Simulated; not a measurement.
# Simulated STM of Cu(111)-(2x1)-In surface alloy, part 2 of 3

Aim: Tersoff-Hamann images and vacuum spectra of Cu(111)-(2x1)-In surface alloy.

Plane-wave DFT, r2SCAN, built-in PAW (the session's first sound run).

So far, work function, upper face (eV): step 2 (relaxing the slab) 4.00.

## 3. Band densities for the images

This step: plane-wave DFT, r2SCAN, built-in PAW; Tersoff-Hamann images.

In the Tersoff-Hamann model the current follows the density of the states between the Fermi level and the bias, at the tip's place. That density is a faint tail, so the mesh is dense, empty bands are added and converged tightly, and narrow windows give the spectrum.

input.yaml reads:

```yaml
crystal:
  lattice:
    - [5.1053109602, 0.0, 0.0]
    - [1.27632774, 2.2106644929, 0.0]
    - [0.0, 0.0, 23.7127034153]
  atoms:
    - { symbol: Cu, position: [0.0, 0.0, 0.3584576525] }
    - { symbol: Cu, position: [0.5, 0.0, 0.3584576525] }
    - { symbol: Cu, position: [0.16666667, 0.33333333, 0.4463529226] }
    - { symbol: Cu, position: [0.66666667, 0.33333333, 0.4463529226] }
    - { symbol: Cu, position: [0.337078704, 0.662921296, 0.5330553593] }
    - { symbol: Cu, position: [0.8317288925, 0.6682711075, 0.5315939206] }
    - { symbol: Cu, position: [-0.0045993272, 0.0045993272, 0.6163613719] }
    - { symbol: In, position: [0.4957220704, 0.0042779296, 0.6486180799] }
kpoints:
  mp_grid: { grid: [12, 30, 1] }
hamiltonian:
  xc: r2scan
scf:
  occupations: { method: fermi_dirac, width: 0.05 }
  convergence: { dr2_threshold: 1.0e-09 }
  n_extra_bands: 18
efield:
  axis: 3
  dipole_correction: true
  ramp_position: 0.97
  ramp_width: 0.06
output:
  band_densities:
    - { e_range: [-0.3, 0] }
    - { e_range: [-1.0, 0] }
    - { e_range: [-2.0, 0] }
    - { e_range: [0, 0.3] }
    - { e_range: [0, 1.0] }
    - { e_range: [0, 2.0] }
    - { e_range: [-2.0, -1.8] }
    - { e_range: [-1.8, -1.6] }
    - { e_range: [-1.6, -1.4] }
    - { e_range: [-1.4, -1.2] }
    - { e_range: [-1.2, -1.0] }
    - { e_range: [-1.0, -0.8] }
    - { e_range: [-0.8, -0.6] }
    - { e_range: [-0.6, -0.4] }
    - { e_range: [-0.4, -0.2] }
    - { e_range: [-0.2, 0.0] }
    - { e_range: [0.0, 0.2] }
    - { e_range: [0.2, 0.4] }
    - { e_range: [0.4, 0.6] }
    - { e_range: [0.6, 0.8] }
    - { e_range: [0.8, 1.0] }
    - { e_range: [1.0, 1.2] }
    - { e_range: [1.2, 1.4] }
    - { e_range: [1.4, 1.6] }
    - { e_range: [1.6, 1.8] }
    - { e_range: [1.8, 2.0] }
  band_residual_tolerance: 0.0001
  dos: { projected: true, e_range: [-5, 4] }
  write_potential: true
  write_density: true
  volumetric_format: npy
```

The run is started by

```sh
> dft run input.yaml --threads 4 --pin off --max-ram 6144MiB --backend cpu --events-out ev --progress --plain --runs-dir out
```

Numbers of over 12 decimals in the logs are rounded to 6 here.

What it wrote:

```text
Warning: crystal.symmetry: narrowed to the stabiliser of the k-point mesh — unitary ops 2 → 1; excluded 1 operation that carries a point of the 12×30×1 mesh (shift [0, 0, 0]) off the mesh (the run samples exactly the mesh kpoints.mp_grid names, as under crystal.symmetry.detect: false, and its converged state has the mesh's symmetry, not the crystal's; ε∞, the Born charges and the force constants of a linear response (`dielectric:` by the response, `phonons.method: dfpt`) are averaged over those of the crystal's operations that the state keeps within a tolerance, where `mesh_tensors`, `unaveraged_element` or `gamma_mean_max_change_ev_ang2` stands beside them; [rest of the remark cut]
[...]
Crystal: 8 atoms, lattice volume = 267.625 Å³
Basis set: ecut = 500 eV, 6843 PW (Γ), exchange–correlation on 160×80×720 points (64 copies of the dense FFT grid, shifted against one another)
Bands: 91, of which v1, the nominal top of the filled ones, is band 73 counted from 1 (72 counted from 0)
Symmetry: 1 space group operations
k-points: 182 of 360 (time reversal used)
[...]
SCF iter   1: F=—  HF=-52028.701264 eV  |F-HF|=—  |Δ(HF+E_count)|=         —  Δρ=2.44e-2  dr2=1.15e0  dr2_τ=1.28e-2  ethr=1.77e-3  p=0.046 e·Å  D=3.09e-2 V/Å  ΔV_dip=-0.73 eV  dr2_dipole=9.54e-2  V_vac-E_F(+/−)=4.30/5.03 eV  ⟨swp⟩=7.8  Hψ=73557  notcnv=0  defer=1175
[...]
SCF iter  18: F=-52028.570203 eV  HF=-52028.570203 eV  |F-HF|=5.89e-10  |Δ(HF+E_count)|=  5.82e-11  Δρ=2.00e-7  dr2=2.68e-10  dr2_τ=4.37e-13  ethr=1.00e-12  p=0.052 e·Å  D=3.49e-2 V/Å  ΔV_dip=-0.83 eV  dr2_dipole=5.88e-12  V_vac-E_F(+/−)=4.02/4.85 eV  ⟨swp⟩=8.1  Hψ=44471  notcnv=0
SCF 1 converged in 18 iterations: F = -52028.570203 eV  dr2 = 2.68e-10
[...]
SCF converged after 18 iterations
[...]
Free energy (F): -52028.570203 eV
[...]
Internal energy: -52028.550161 eV  (E = F + TS)
E sigma→0 (E₀):  -52028.560182 eV
Entropy (-TS):   -0.020042 eV (-2.505 meV/atom)
Fermi energy:    3.478136 eV
Dipole field:    D = 0.034900 V/Å  (p = 0.051617 e·Å, saw-weighted, corrected)
Work function:   Φ+ = 4.0229 eV   Φ− = 4.8504 eV
[...]
--- Band table (eV; the first three rows and the last of 182) ---
  k-point 0: bands = [... 69 lower, 1.7669, 1.8496, 2.0777, 2.5056, 2.7697, 3.6221, 4.3464, 4.9652, ... 14 higher]
  k-point 1: bands = [... 69 lower, 1.7578, 1.8343, 2.0325, 2.5247, 2.8681, 3.5948, 4.3537, 5.1292, ... 14 higher]
  k-point 2: bands = [... 69 lower, 1.7569, 1.7968, 1.9424, 2.5522, 3.1132, 3.5342, 4.4293, 5.5007, ... 14 higher]
  k-point 181: bands = [... 69 lower, 2.4802, 3.3833, 3.4918, 4.4704, 4.8594, 6.8106, 6.8233, 8.7662, ... 14 higher]
--- Band densities, each state counted as filled ---
  window                                       electrons  max residual (eV)  cut levels
  e_range: [-0.3, 0]                            0.850000             2.9e-6           0
  e_range: [-1, 0]                              2.666667             3.0e-6           0
  e_range: [-2, 0]                             16.650000             3.0e-6           0
  e_range: [0, 0.3]                             0.722222             1.3e-5           0
  e_range: [0, 1]                               2.472222             1.7e-5           0
  e_range: [0, 2]                               4.594444             2.3e-5           0
  e_range: [-2, -1.8]                           5.511111             1.8e-6           0
  e_range: [-1.8, -1.6]                         5.600000             2.9e-6           0
  e_range: [-1.6, -1.4]                         1.561111             3.0e-6           0
  e_range: [-1.4, -1.2]                         0.644444             3.0e-6           0
  e_range: [-1.2, -1]                           0.666667             2.7e-6           0
  e_range: [-1, -0.8]                           0.522222             3.0e-6           0
  e_range: [-0.8, -0.6]                         0.633333             3.0e-6           0
  e_range: [-0.6, -0.4]                         0.505556             3.0e-6           0
  e_range: [-0.4, -0.2]                         0.500000             2.9e-6           0
  e_range: [-0.2, 0]                            0.505556             2.7e-6           0
  e_range: [0, 0.2]                             0.444444             1.3e-5           0
  e_range: [0.2, 0.4]                           0.494444             1.3e-5           0
  e_range: [0.4, 0.6]                           0.511111             1.6e-5           0
  e_range: [0.6, 0.8]                           0.527778             1.7e-5           0
  e_range: [0.8, 1]                             0.494444             1.7e-5           0
  e_range: [1, 1.2]                             0.277778             1.7e-5           0
  e_range: [1.2, 1.4]                           0.505556             1.7e-5           0
  e_range: [1.4, 1.6]                           0.400000             1.7e-5           0
  e_range: [1.6, 1.8]                           0.411111             1.7e-5           0
  e_range: [1.8, 2]                             0.527778             2.3e-5           0
```

Run time: 9.5 min. Hardware: 4 threads of Arm Neoverse V1, shared host; peak memory 5.6 GiB.

The column dr2 measures how far the density is from self-consistency, as an energy; F and HF (Harris–Foulkes) agree once it is small.

Numbers from this step:

```
energy at zero smearing        : -52028.5602 eV
work function, upper face      : 4.023 eV
work function, lower face      : 4.850 eV
dipole along the normal        : 0.05162 e·Å
decay constant at -0.3 V       : 1.180 Å⁻¹
decay constant at -1 V         : 1.208 Å⁻¹
decay constant at -2 V         : 1.235 Å⁻¹
decay constant at +0.3 V       : 1.121 Å⁻¹
decay constant at +1 V         : 1.098 Å⁻¹
decay constant at +2 V         : 1.036 Å⁻¹
step between the vacuum levels : -0.8276 eV
```

Tip height over the top atom over a1 and a2. Constant current at the density 3.024e-06 e/Å^3, sample bias +0.3 V.

Ten even steps from '0' (4.35 Å) to '9' (4.61 Å):
```
00124578999998754210
00124578999998754210
00124578999998754210
00124578999998754210
00124578999998754210
00124578999998754210
00124578999998754210
00124578999998754210
00124578999998754210
00124578999998754210
00124578999998754210
00124578999998754210
00124578999998754210
00124578999998754210
00124578999998754210
00124578999998754210
00124578999998754210
00124578999998754210
00124578999998754210
00124578999998754210
```
Columns: a1 from 0 to 0.95; rows upwards: a2 from 0 to 0.95.

Tip height over the top atom over a1 and a2. Constant current at the density 1.355e-05 e/Å^3, sample bias +1 V.

Values in Å, 12 rows by 16 columns, each cell a mean:
```
4.28 4.31 4.36 4.43 4.51 4.57 4.61 4.63 4.64 4.63 4.60 4.55 4.48 4.41 4.35 4.29
4.28 4.31 4.36 4.43 4.51 4.57 4.61 4.63 4.64 4.63 4.60 4.55 4.48 4.41 4.35 4.29
4.28 4.31 4.36 4.43 4.51 4.56 4.61 4.63 4.64 4.63 4.60 4.55 4.48 4.42 4.35 4.30
4.28 4.31 4.36 4.43 4.51 4.56 4.60 4.63 4.64 4.63 4.60 4.55 4.48 4.42 4.35 4.30
4.28 4.31 4.36 4.43 4.51 4.56 4.60 4.63 4.64 4.62 4.60 4.55 4.48 4.42 4.35 4.30
4.28 4.31 4.37 4.43 4.51 4.56 4.60 4.63 4.64 4.62 4.60 4.55 4.48 4.42 4.35 4.30
4.28 4.31 4.37 4.43 4.51 4.57 4.61 4.63 4.64 4.62 4.59 4.55 4.48 4.41 4.35 4.30
4.28 4.31 4.37 4.44 4.51 4.57 4.61 4.63 4.64 4.62 4.59 4.55 4.48 4.41 4.35 4.30
4.28 4.31 4.37 4.44 4.51 4.57 4.61 4.63 4.64 4.62 4.59 4.55 4.48 4.41 4.35 4.29
4.28 4.31 4.37 4.43 4.51 4.57 4.61 4.63 4.64 4.63 4.60 4.55 4.48 4.41 4.34 4.29
4.28 4.31 4.36 4.43 4.51 4.57 4.61 4.63 4.64 4.63 4.60 4.55 4.48 4.41 4.34 4.29
4.28 4.31 4.36 4.43 4.51 4.57 4.61 4.63 4.64 4.63 4.60 4.55 4.48 4.41 4.34 4.29
```
Columns: a1 from 0 to 0.95; rows upwards: a2 from 0 to 0.95.

Tip height over the top atom over a1 and a2. Constant current at the density 8.828e-05 e/Å^3, sample bias -0.3 V.

Ten even steps from '_' (2.67 Å) to '@' (3.19 Å):
```
____..--==**##%%@@@@@@@@@@%%##++==::..__
____..--==**##%%@@@@@@@@@@%%##++==::..__
____..--==**##%%@@@@@@@@@@%%##++==::..__
____..--==**##%%@@@@@@@@@@%%##++==::..__
____..--==**##%%@@@@@@@@@@%%##++==::..__
____..--==**##%%@@@@@@@@@@%%##++==::..__
____..--++**##%%@@@@@@@@@@%%##++==::..__
____..--++**##%%@@@@@@@@@@%%##++==::..__
____..--++**##%%@@@@@@@@%%%%##++==::..__
____..--++**##%%@@@@@@@@%%%%##++==::..__
____..--++**##%%@@@@@@@@%%%%##++==::..__
____..--++**##%%@@@@@@@@%%%%##++==::..__
____..--++**##%%@@@@@@@@%%%%**++==::..__
____..--++**##%%@@@@@@@@%%%%**++==::..__
____..--++**##%%@@@@@@@@%%%%**++==::..__
____..--++**##%%@@@@@@@@@@%%##++==::..__
____..--++**##%%@@@@@@@@@@%%##++==::..__
____..--++**##%%@@@@@@@@@@%%##++==::..__
____..--++**##%%@@@@@@@@@@%%##++==::..__
____..--++**##%%@@@@@@@@@@%%##++==::..__
```
Columns: a1 from 0 to 0.95; rows upwards: a2 from 0 to 0.95.

Tip height over the top atom over a1 and a2. Constant current at the density 7.036e-06 e/Å^3, sample bias -1 V.

Values in Å, 12 rows by 16 columns, each cell a mean:
```
4.30 4.33 4.39 4.45 4.52 4.57 4.60 4.62 4.63 4.61 4.58 4.54 4.48 4.41 4.35 4.31
4.30 4.33 4.39 4.45 4.52 4.57 4.60 4.62 4.63 4.61 4.58 4.54 4.48 4.41 4.35 4.31
4.30 4.33 4.39 4.45 4.52 4.57 4.60 4.62 4.63 4.61 4.58 4.54 4.48 4.41 4.35 4.31
4.30 4.33 4.39 4.45 4.52 4.57 4.60 4.62 4.63 4.61 4.58 4.54 4.48 4.41 4.35 4.31
4.30 4.33 4.39 4.45 4.52 4.57 4.60 4.62 4.63 4.61 4.58 4.54 4.48 4.41 4.35 4.31
4.30 4.33 4.39 4.45 4.52 4.57 4.60 4.62 4.63 4.61 4.58 4.54 4.48 4.41 4.35 4.31
4.30 4.33 4.39 4.45 4.52 4.57 4.60 4.62 4.63 4.61 4.58 4.54 4.48 4.41 4.35 4.31
4.30 4.33 4.39 4.45 4.52 4.57 4.60 4.62 4.63 4.61 4.58 4.54 4.48 4.41 4.35 4.31
4.30 4.33 4.39 4.45 4.52 4.57 4.60 4.62 4.63 4.61 4.58 4.54 4.48 4.41 4.35 4.31
4.30 4.33 4.39 4.45 4.52 4.57 4.60 4.62 4.63 4.61 4.58 4.54 4.48 4.41 4.35 4.31
4.30 4.33 4.39 4.45 4.52 4.57 4.60 4.62 4.63 4.61 4.58 4.54 4.48 4.41 4.35 4.31
4.30 4.33 4.39 4.45 4.52 4.57 4.60 4.62 4.63 4.61 4.58 4.54 4.48 4.41 4.35 4.31
```
Columns: a1 from 0 to 0.95; rows upwards: a2 from 0 to 0.95.

Density over a1 and a2. Constant height 4.5 Å over the top atom, sample bias +1 V.

Values in units of 1e-5 e/Å³, 12 rows by 16 columns, each cell a mean:
```
0.9 0.9 1.0 1.2 1.4 1.6 1.7 1.8 1.9 1.8 1.7 1.5 1.3 1.1 1.0 0.9
0.9 0.9 1.0 1.2 1.4 1.6 1.7 1.8 1.9 1.8 1.7 1.5 1.3 1.1 1.0 0.9
0.9 0.9 1.0 1.2 1.4 1.6 1.7 1.8 1.9 1.8 1.7 1.5 1.3 1.1 1.0 0.9
0.9 0.9 1.0 1.2 1.4 1.6 1.7 1.8 1.9 1.8 1.7 1.5 1.3 1.1 1.0 0.9
0.9 0.9 1.0 1.2 1.4 1.6 1.7 1.8 1.9 1.8 1.7 1.5 1.3 1.1 1.0 0.9
0.9 0.9 1.0 1.2 1.4 1.6 1.7 1.8 1.9 1.8 1.7 1.5 1.3 1.1 1.0 0.9
0.9 0.9 1.0 1.2 1.4 1.6 1.7 1.8 1.9 1.8 1.7 1.5 1.3 1.1 1.0 0.9
0.9 0.9 1.0 1.2 1.4 1.6 1.7 1.8 1.9 1.8 1.7 1.5 1.3 1.1 1.0 0.9
0.9 0.9 1.0 1.2 1.4 1.6 1.7 1.8 1.9 1.8 1.7 1.5 1.3 1.1 1.0 0.9
0.9 0.9 1.0 1.2 1.4 1.6 1.7 1.8 1.9 1.8 1.7 1.5 1.3 1.1 1.0 0.9
0.9 0.9 1.0 1.2 1.4 1.6 1.7 1.8 1.9 1.8 1.7 1.5 1.3 1.1 1.0 0.9
0.9 0.9 1.0 1.2 1.4 1.6 1.7 1.8 1.9 1.8 1.7 1.5 1.3 1.1 1.0 0.9
```
Columns: a1 from 0 to 0.95; rows upwards: a2 from 0 to 0.95.

The local density of states 4 A over the top atom by energy, zero at the Fermi level; values in e/(Å³ eV):

```csv
energy (eV),mean over the cell,over In (atom 8),over Cu (atom 7)
-1.90,8.1e-6,1.0e-5,6.0e-6
-1.70,8.6e-6,1.2e-5,6.0e-6
-1.50,1.2e-5,1.6e-5,8.1e-6
-1.30,1.3e-5,1.7e-5,9.4e-6
-1.10,1.2e-5,1.7e-5,8.2e-6
-0.90,1.9e-5,2.6e-5,1.2e-5
-0.70,2.1e-5,3.1e-5,1.2e-5
-0.50,2.8e-5,4.3e-5,1.3e-5
-0.30,2.0e-5,2.8e-5,1.2e-5
-0.10,3.1e-5,4.2e-5,2.0e-5
0.10,2.6e-5,3.4e-5,1.8e-5
0.30,3.2e-5,4.5e-5,2.0e-5
0.50,5.3e-5,8.0e-5,2.7e-5
0.70,4.6e-5,6.8e-5,2.5e-5
0.90,4.8e-5,7.0e-5,2.7e-5
1.10,3.1e-5,4.1e-5,2.2e-5
1.30,5.8e-5,7.7e-5,4.1e-5
1.50,7.4e-5,1.1e-4,3.9e-5
1.70,6.7e-5,1.0e-4,3.6e-5
1.90,9.8e-5,1.5e-4,5.6e-5
```

States from 0 to 1 eV. Planar mean of the window's density against height over the top atom:

```csv
height over the top atom (Å),planar mean of the window's density (e/Å³)
1.50,0.00670
1.75,0.00441
2.00,0.00279
2.25,0.00171
2.50,0.00103
2.75,6.1e-4
3.00,3.6e-4
3.25,2.1e-4
3.50,1.2e-4
3.75,7.1e-5
4.00,4.1e-5
4.25,2.4e-5
4.50,1.4e-5
4.75,7.8e-6
5.00,4.5e-6
5.25,2.6e-6
5.50,1.5e-6
5.75,8.7e-7
6.00,5.1e-7
6.25,3.0e-7
6.50,1.7e-7
6.75,1.0e-7
```

Projected DOS per atom over height of the atomic layer and energy from the Fermi level. Layers: Cu2 Cu2 Cu2 Cu In from below.

Values in states/eV, 22 rows by 5 columns, each cell a mean:
```
0.04 0.06 0.11 0.24 0.41
0.05 0.07 0.11 0.19 0.53
0.08 0.09 0.11 0.11 0.53
0.09 0.10 0.10 0.10 0.49
0.13 0.14 0.12 0.10 0.50
0.15 0.15 0.14 0.10 0.41
0.16 0.17 0.13 0.10 0.35
0.20 0.20 0.15 0.11 0.40
0.24 0.20 0.20 0.12 0.50
0.25 0.22 0.21 0.14 0.45
0.30 0.25 0.24 0.18 0.48
0.33 0.27 0.30 0.24 0.58
0.42 0.34 0.39 0.28 0.46
2.76 2.15 1.37 0.50 0.41
4.97 4.02 3.37 1.18 0.36
3.90 2.72 4.14 2.81 0.41
4.80 3.02 3.16 4.04 0.42
2.84 3.38 3.42 4.44 0.47
1.99 2.35 2.54 4.71 0.50
1.38 1.93 2.09 3.37 0.32
1.08 2.38 2.06 1.59 0.24
0.56 1.40 1.19 0.75 0.29
```
Columns: height of the atomic layer (Å) from 8.5 to 15.4 (not evenly spaced); rows upwards: energy from the Fermi level (eV) from -4.97 to 3.92.

Band density in the ca plane at fractional y = 0.000, with atoms of Cu and In within 0.2 Å of it.

Ten steps, logarithmic in the rise over the least value, from '0' (0.00 Å⁻³) to '9' (0.17 Å⁻³), each cell a mean:
```
23468622223333333224786332100000000000000000
23345322223332223223444322110000000000000000
22333322233222223222333332210000000000000000
22333322233222333322333333211000000000000000
23334322233222333322222233321000000000000000
23456522222222233222222323321000000000000000
23479731222222222222213432321100000000000000
23468632222222222222213432321100000000000000
23344322222222222222222223321000000000000000
23333322333222233222233333221000000000000000
22333322332222333222333332211000000000000000
23334322322233333323333332110000000000000000
23357522233333333323565332110000000000000000
23479732233333333224897432100000000000000000
```
Columns run along c (16.0 Å, from fractional 0.30 to 0.97 of the cell), rows up along a (5.1 Å). Atoms in or near the plane, at fractional coordinates: Cu at (0.36, 0.00), Cu at (0.36, 0.50), Cu at (0.62, 0.00), In at (0.65, 0.50).

Band density in the ca plane at fractional y = 0.000, with atoms of Cu and In within 0.2 Å of it.

Ten steps, logarithmic in the rise over the least value, from '0' (0.00 Å⁻³) to '9' (0.57 Å⁻³), each cell a mean:
```
23468631222222222224786321100000000000000000
22334322222222222223443322100000000000000000
12232222233222233222333322110000000000000000
12222222233222233222233332211000000000000000
12333222222222233222222233221000000000000000
23357521222222222222212323321000000000000000
23479731122222222222213432321000000000000000
23468631222222222222213432321000000000000000
22334322222222222222222223321000000000000000
12332222233222232222233333211000000000000000
12222222223222233222333332210000000000000000
12333322222222223222333222110000000000000000
23357522222222222223565321100000000000000000
23479731222222222224897321100000000000000000
```
Columns run along c (16.0 Å, from fractional 0.30 to 0.97 of the cell), rows up along a (5.1 Å). Atoms in or near the plane, at fractional coordinates: Cu at (0.36, 0.00), Cu at (0.36, 0.50), Cu at (0.62, 0.00), In at (0.65, 0.50).

Band density in the ca plane at fractional y = 0.000, with atoms of Cu and In within 0.2 Å of it.

Ten steps, logarithmic in the rise over the least value, from '0' (0.00 × 1e0 Å⁻³) to '9' (8.42 × 1e0 Å⁻³), each cell a mean:
```
01368630000000000001463100000000000000000000
00134310011000011001121000000000000000000000
00011100012100121100000000000000000000000000
00000000122100122100000000000000000000000000
00122100011100011000000000000000000000000000
01256520000000000000000000000000000000000000
01489730000000000000000100000000000000000000
01368630000000000000000100000000000000000000
00134310011000011000000000000000000000000000
00011100012100111000000000000000000000000000
00000000112100121100000000000000000000000000
00122100011100011000100000000000000000000000
01256520000000000001342100000000000000000000
01489730000000000002574100000000000000000000
```
Columns run along c (16.0 Å, from fractional 0.30 to 0.97 of the cell), rows up along a (5.1 Å). Atoms in or near the plane, at fractional coordinates: Cu at (0.36, 0.00), Cu at (0.36, 0.50), Cu at (0.62, 0.00), In at (0.65, 0.50).

By hand: a state at energy E under a flat barrier decays with κ = 0.512 √(barrier in eV) Å⁻¹. For the window at +0.3 V the mean barrier is 4.02 − (+0.15) = 3.87 eV, so κ = 1.01 Å⁻¹ for states at the zone centre; the fit gives 1.12 Å⁻¹. It is larger, as for states with momentum along the surface, which decay faster.

Over the biases and setpoints the corrugation runs from 0.26 to 0.67 Å.

[end of part 2 of 3]

[Logs are printed without paths, hosts, clocks, repeated set-up lines and the standing remarks that a program may print on its own settings, such as how far it seeks lower states.]

[Hosts, paths, dates, database ids (printed as entryN), source tags and the programs' standing remarks are cut or masked in the printed files.]
